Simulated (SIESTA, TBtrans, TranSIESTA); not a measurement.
# Transport through 4 layers of Au in Nb(100), on the host's in-plane sites, part 2 of 2

Aim: how much does the transmission of 4 layers of Au in Nb(100), on the host's in-plane sites hang on the level of theory, and what does each level cost? The current runs along the third cell vector; the first and last atoms are layers of the leads.

SIESTA 5.4.2, TranSIESTA 5.4.2 and TBtrans 5.4.2; PBE, numerical atomic orbitals (DZP), PseudoDojo norm-conserving files converted to PSML; other levels are named step by step (the session's first sound run).

So far, conductance (G₀): step 4 (transmission at zero bias, case PBE, DZP) 0.735; step 6 (case energy shift 0.02 Ry) 0.716; step 8 (case basis SZ) 0.735; step 10 (case basis DZ) 0.748.

### Step 12. T(E) at 0 V, case periodic cell

This step: PBE, numerical atomic orbitals (DZP), PseudoDojo norm-conserving files converted to PSML; Hamiltonian of the periodic cell between leads' self-energies (TBtrans 5.4.2).

File TBT.fdf:

```
TS.Voltage 0 eV
TBT.HS DEV.TSHS
%block TBT.k
  16 0 0 0.0
  0 16 0 0.0
  0 0 1 0.0
%endblock TBT.k
%block TBT.Contour.line
  from -1.02 eV to 1.02 eV
  delta 0.04 eV
  method mid-rule
%endblock TBT.Contour.line
TBT.T.Bulk true
TBT.DOS.Gf true
TBT.T.Eig 0
TBT.Elecs.Eta 0.0001 eV
%include DEV.fdf
```

Launch:

```
> OMP_NUM_THREADS=1 mpirun -n 4 tbtrans TBT.fdf > periodic.tbt0.out
```

Elapsed: 76 s, on 4 MPI ranks of Arm Neoverse V2, shared host; peak memory 0.22 GiB.

One spin. Transmission against energy, zero at the Fermi level:

| energy (eV) | transmission |
| --- | --- |
| -1.000 | 0.450 |
| -0.920 | 0.393 |
| -0.800 | 0.397 |
| -0.720 | 0.410 |
| -0.600 | 0.543 |
| -0.520 | 0.505 |
| -0.440 | 0.567 |
| -0.400 | 0.641 |
| -0.320 | 0.603 |
| -0.240 | 0.747 |
| -0.160 | 0.787 |
| -0.040 | 0.736 |
| 0.000 | 0.712 |
| 0.040 | 0.737 |
| 0.080 | 0.771 |
| 0.160 | 0.725 |
| 0.240 | 0.660 |
| 0.320 | 0.639 |
| 0.360 | 0.680 |
| 0.440 | 0.521 |
| 0.520 | 0.412 |
| 0.600 | 0.405 |
| 0.720 | 0.437 |
| 0.800 | 0.468 |
| 0.920 | 0.448 |
| 1.000 | 0.386 |

The conductance is 0.732 G0, within 0.5 % of that of the case PBE, DZP. Per area that is a resistance of 0.00194 Ω µm², or 1.43 fΩ m² once the contact resistance of the lead's 2.759 channels (thermal mean) is taken off.

### Step 13. Levels compared

This step: transmission of one junction over levels of basis, functional and code, with cost (SIESTA post-processed).

The levels are set side by side. They share one geometry, unless a row names other leads, so they differ by the settings that each row names.

Times from shared hosts. Ladder, by row:

| level | program | T at E_F, sum over listed spins | conductance (G0) | r.m.s. of T(E) from the first row | core-minutes, all zero-bias steps |
| --- | --- | --- | --- | --- | --- |
| PBE, DZP | TBtrans | 0.7146 | 0.7346 | 0 | 25.16 |
| energy shift 0.02 Ry | TBtrans | 0.6999 | 0.7159 | 0.01388 | 21.74 |
| basis SZ | TBtrans | 0.7388 | 0.7347 | 0.07676 | 3.65 |
| basis DZ | TBtrans | 0.7491 | 0.7479 | 0.04921 | 11.61 |
| periodic cell | TBtrans | 0.712 | 0.7323 | 0.01233 | 11.66 |

1e-10 stands for smaller values and for energies where a level's lead has no channel. Transmission against energy, zero at the Fermi level:

| energy (eV) | PBE, DZP | energy shift 0.02 Ry | basis SZ | basis DZ | periodic cell |
| --- | --- | --- | --- | --- | --- |
| -1.000 | 0.461 | 0.463 | 0.488 | 0.486 | 0.450 |
| -0.840 | 0.374 | 0.365 | 0.397 | 0.381 | 0.368 |
| -0.720 | 0.405 | 0.411 | 0.433 | 0.379 | 0.410 |
| -0.600 | 0.552 | 0.543 | 0.503 | 0.446 | 0.543 |
| -0.560 | 0.542 | 0.532 | 0.522 | 0.440 | 0.540 |
| -0.440 | 0.566 | 0.565 | 0.684 | 0.553 | 0.567 |
| -0.400 | 0.648 | 0.639 | 0.733 | 0.558 | 0.641 |
| -0.280 | 0.692 | 0.700 | 0.786 | 0.635 | 0.683 |
| -0.160 | 0.794 | 0.778 | 0.874 | 0.753 | 0.787 |
| 0.000 | 0.715 | 0.700 | 0.739 | 0.749 | 0.712 |
| 0.080 | 0.766 | 0.745 | 0.637 | 0.740 | 0.771 |
| 0.160 | 0.728 | 0.711 | 0.621 | 0.722 | 0.725 |
| 0.280 | 0.643 | 0.624 | 0.559 | 0.682 | 0.636 |
| 0.360 | 0.681 | 0.664 | 0.542 | 0.604 | 0.680 |
| 0.440 | 0.535 | 0.521 | 0.545 | 0.495 | 0.521 |
| 0.560 | 0.427 | 0.419 | 0.538 | 0.431 | 0.424 |
| 0.720 | 0.434 | 0.429 | 0.492 | 0.394 | 0.437 |
| 0.840 | 0.475 | 0.462 | 0.469 | 0.371 | 0.475 |
| 1.000 | 0.391 | 0.385 | 0.437 | 0.366 | 0.386 |

### Step 14. Self-consistent junction, 0 V: xc = "PBEsol"

This step: PBEsol, numerical atomic orbitals (DZP), PseudoDojo norm-conserving files converted to PSML; open system by non-equilibrium Green functions (TranSIESTA 5.4.2).

Changed here: functional PBEsol. The functional moves the levels of the channel against the Fermi level. The pseudopotentials stay those of the first functional, a mismatch that the program tolerates. The electrode was run again at this level first.

File DEV.fdf:

```
SystemLabel DEV
NumberOfAtoms 16
NumberOfSpecies 2
%block ChemicalSpeciesLabel
  1 41 Nb
  2 79 Au
%endblock ChemicalSpeciesLabel
LatticeConstant 1.0 Ang
%block LatticeVectors
  3.320000 0.000000 0.000000
  0.000000 3.320000 0.000000
  0.000000 0.000000 26.498578
%endblock LatticeVectors
AtomicCoordinatesFormat Ang
%block AtomicCoordinatesAndAtomicSpecies
  0.000000 0.000000 0.830000 1
  1.660000 1.660000 2.490000 1
  0.000000 0.000000 4.150000 1
  1.660000 1.660000 5.810000 1
  0.000000 0.000000 7.470000 1
  1.660000 1.660000 9.130000 1
  0.000000 0.000000 10.782322 2
  1.660000 1.660000 12.426967 2
  0.000000 0.000000 14.071611 2
  1.660000 1.660000 15.716255 2
  0.000000 0.000000 17.368578 1
  1.660000 1.660000 19.028578 1
  0.000000 0.000000 20.688578 1
  1.660000 1.660000 22.348578 1
  0.000000 0.000000 24.008578 1
  1.660000 1.660000 25.668578 1
%endblock AtomicCoordinatesAndAtomicSpecies
XC.Functional GGA
XC.Authors PBEsol
PAO.BasisSize DZP
PAO.EnergyShift 0.01 Ry
PAO.SplitNorm 0.15
Mesh.Cutoff 300 Ry
ElectronicTemperature 300 K
Spin non-polarized
MaxSCFIterations 200
SCF.MustConverge true
SCF.DM.Tolerance 0.002
SCF.H.Tolerance 0.03 eV
TS.SCF.DM.Tolerance 0.0001
TS.SCF.H.Tolerance 2.205e-04 Ry
SCF.Mixer.Method Pulay
SCF.Mixer.Weight 0.05
SCF.Mixer.History 10
WriteMullikenPop 1
%block kgrid.MonkhorstPack
  8 0 0 0.0
  0 8 0 0.0
  0 0 2 0.0
%endblock kgrid.MonkhorstPack
%block TS.Elecs
  Left
  Right
%endblock TS.Elecs
%block TS.Elec.Left
  HS ELEC.TSHS
  DM-init bulk
  chemical-potential Left
  semi-inf-direction -A3
  electrode-position 1
  bulk true
  Eta 0.0001 eV
  Out-of-core true
  tbt.Out-of-core false
%endblock TS.Elec.Left
%block TS.Elec.Right
  HS ELEC.TSHS
  DM-init bulk
  chemical-potential Right
  semi-inf-direction +A3
  electrode-position end -1
  bulk true
  Eta 0.0001 eV
  Out-of-core true
  tbt.Out-of-core false
%endblock TS.Elec.Right
%block TS.ChemPots
  Left
  Right
%endblock TS.ChemPots
%block TS.ChemPot.Left
  mu V/2
  contour.eq
    begin
      C-Left
      T-Left
    end
%endblock TS.ChemPot.Left
%block TS.Contour.C-Left
  part circle
  from -130.0 eV + V/2 to -10 kT + V/2
  points 40
  method g-legendre
%endblock TS.Contour.C-Left
%block TS.Contour.T-Left
  part tail
  from prev to inf
  points 10
  method g-fermi
%endblock TS.Contour.T-Left
%block TS.ChemPot.Right
  mu -V/2
  contour.eq
    begin
      C-Right
      T-Right
    end
%endblock TS.ChemPot.Right
%block TS.Contour.C-Right
  part circle
  from -130.0 eV - V/2 to -10 kT - V/2
  points 40
  method g-legendre
%endblock TS.Contour.C-Right
%block TS.Contour.T-Right
  part tail
  from prev to inf
  points 10
  method g-fermi
%endblock TS.Contour.T-Right
TS.Elecs.Neglect.Principal true
TS.Contours.Eq.Pole 2.5 eV
%block TS.Contours.nEq
  neq
%endblock TS.Contours.nEq
%block TS.Contour.nEq.neq
  part line
  from -|V|/2 - 5 kT to |V|/2 + 5 kT
  delta 0.02 eV
  method mid-rule
%endblock TS.Contour.nEq.neq
Diag.ParallelOverK true
SaveElectrostaticPotential true
DM.UseSaveDM true
SolutionMethod transiesta
TS.Voltage 0 eV
TS.SCF.dQ.Converge false
TS.Contours.nEq.Eta 0.005 eV
```

Launch:

```
> OMP_NUM_THREADS=1 mpirun -n 4 siesta DEV.fdf > dzp.v0.scf0.out
```

Elapsed: 4.6 min, on 4 MPI ranks; peak memory 1.1 GiB.

The open region is not held to a fixed charge; it ends 0.0067 electron under neutrality, which is small.

### Step 15. T(E) at 0 V: xc = "PBEsol"

This step: PBEsol, numerical atomic orbitals (DZP), PseudoDojo norm-conserving files converted to PSML; open system by non-equilibrium Green functions (TBtrans 5.4.2).

TBT.fdf, as its differences from that of step 12:

```diff
@@ -1,3 +1,2 @@
 TS.Voltage 0 eV
-TBT.HS DEV.TSHS
 %block TBT.k
```

Launch:

```
> OMP_NUM_THREADS=1 mpirun -n 4 tbtrans TBT.fdf > dzp.v0.tbt0.out
```

The job ended after 78 s (4 MPI ranks; peak memory 0.22 GiB).

One spin. The transmission by energy, zero at the Fermi level:

energy (eV), transmission and a bar from the least value:
```
   -1.000      0.486 #########
   -0.960      0.386 ##
   -0.880      0.357 
   -0.840      0.372 #
   -0.800      0.369 #
   -0.720      0.390 ##
   -0.680      0.445 ######
   -0.640      0.508 ##########
   -0.560      0.529 ############
   -0.520      0.521 ###########
   -0.440      0.592 ################
   -0.400      0.640 ####################
   -0.360      0.623 ##################
   -0.280      0.705 ########################
   -0.240      0.757 ############################
   -0.200      0.783 ##############################
   -0.160      0.789 ##############################
   -0.120      0.774 #############################
   -0.080      0.758 ############################
   -0.040      0.737 ##########################
    0.000      0.717 #########################
    0.040      0.738 ##########################
    0.080      0.769 #############################
    0.120      0.740 ###########################
    0.200      0.712 #########################
    0.240      0.672 ######################
    0.280      0.647 ####################
    0.360      0.679 ######################
    0.400      0.587 ################
    0.440      0.532 ############
    0.520      0.435 #####
    0.560      0.429 #####
    0.640      0.413 ####
    0.680      0.412 ####
    0.720      0.433 #####
    0.800      0.472 ########
    0.840      0.476 ########
    0.880      0.453 #######
    0.960      0.419 ####
    1.000      0.397 ###
```

The conductance is 0.735 G0, within 0.5 % of that of the case PBE, DZP. Per area that is a resistance of 0.00194 Ω µm², or 1.42 fΩ m² once the contact resistance of the lead's 2.782 channels (thermal mean) is taken off.

### Step 16. Results

- conductance, PBE, DZP: 0.735 G₀
- conductance, energy shift 0.02 Ry: 0.716 G₀
- conductance, basis SZ: 0.735 G₀
- conductance, basis DZ: 0.748 G₀
- conductance, periodic cell: 0.732 G₀
- conductance, functional PBEsol: 0.735 G₀

The conductance is 0.735 G0 by PBE, DZP and spans 0.716 (energy shift 0.02 Ry) to 0.748 G0 (basis DZ) over the 5 levels of the ladder counted here; side tests aren't counted. So the choice hardly matters here. In the case PBE, DZP the junction passes 27 % of what the lead's channels allow. Among rungs that give a conductance the cost spans 3.6 to 25 core-minutes on shared hosts, where costs within about 30 % count as alike and the number of cycles enters too; among the ladder's rungs the cheapest within 10 % of the conductance by PBE, DZP is basis SZ, a match at the Fermi level that need not hold over the whole curve. The geometry stands as built, unrelaxed. The transverse mesh and the energy step were not refined, so the conductance is not shown to be converged. TranSIESTA warns that the electrodes have fewer than the 20 k-points along the current that it recommends. The film keeps the host's in-plane lattice and layer stacking, a strained phase that need not be stable. On a (100) face fcc and bcc stackings are joined by the ratio c/a, 1 for bcc and 1.41 for fcc; the thickest film has 0.99. Spin-orbit coupling is left out. Of the session's 19 records, 5 are not shown: repeated electrode runs and relaxations, cycles of the same form as earlier ones, some side tests of settings, or summaries that rest on unsound runs.

[Logs are printed without paths, hosts, clocks, repeated set-up lines and the standing remarks that a program may print on its own settings, such as how far it seeks lower states.]

[Hosts, paths, dates, database ids (printed as entryN), source tags and the programs' standing remarks are cut or masked in the printed files.]
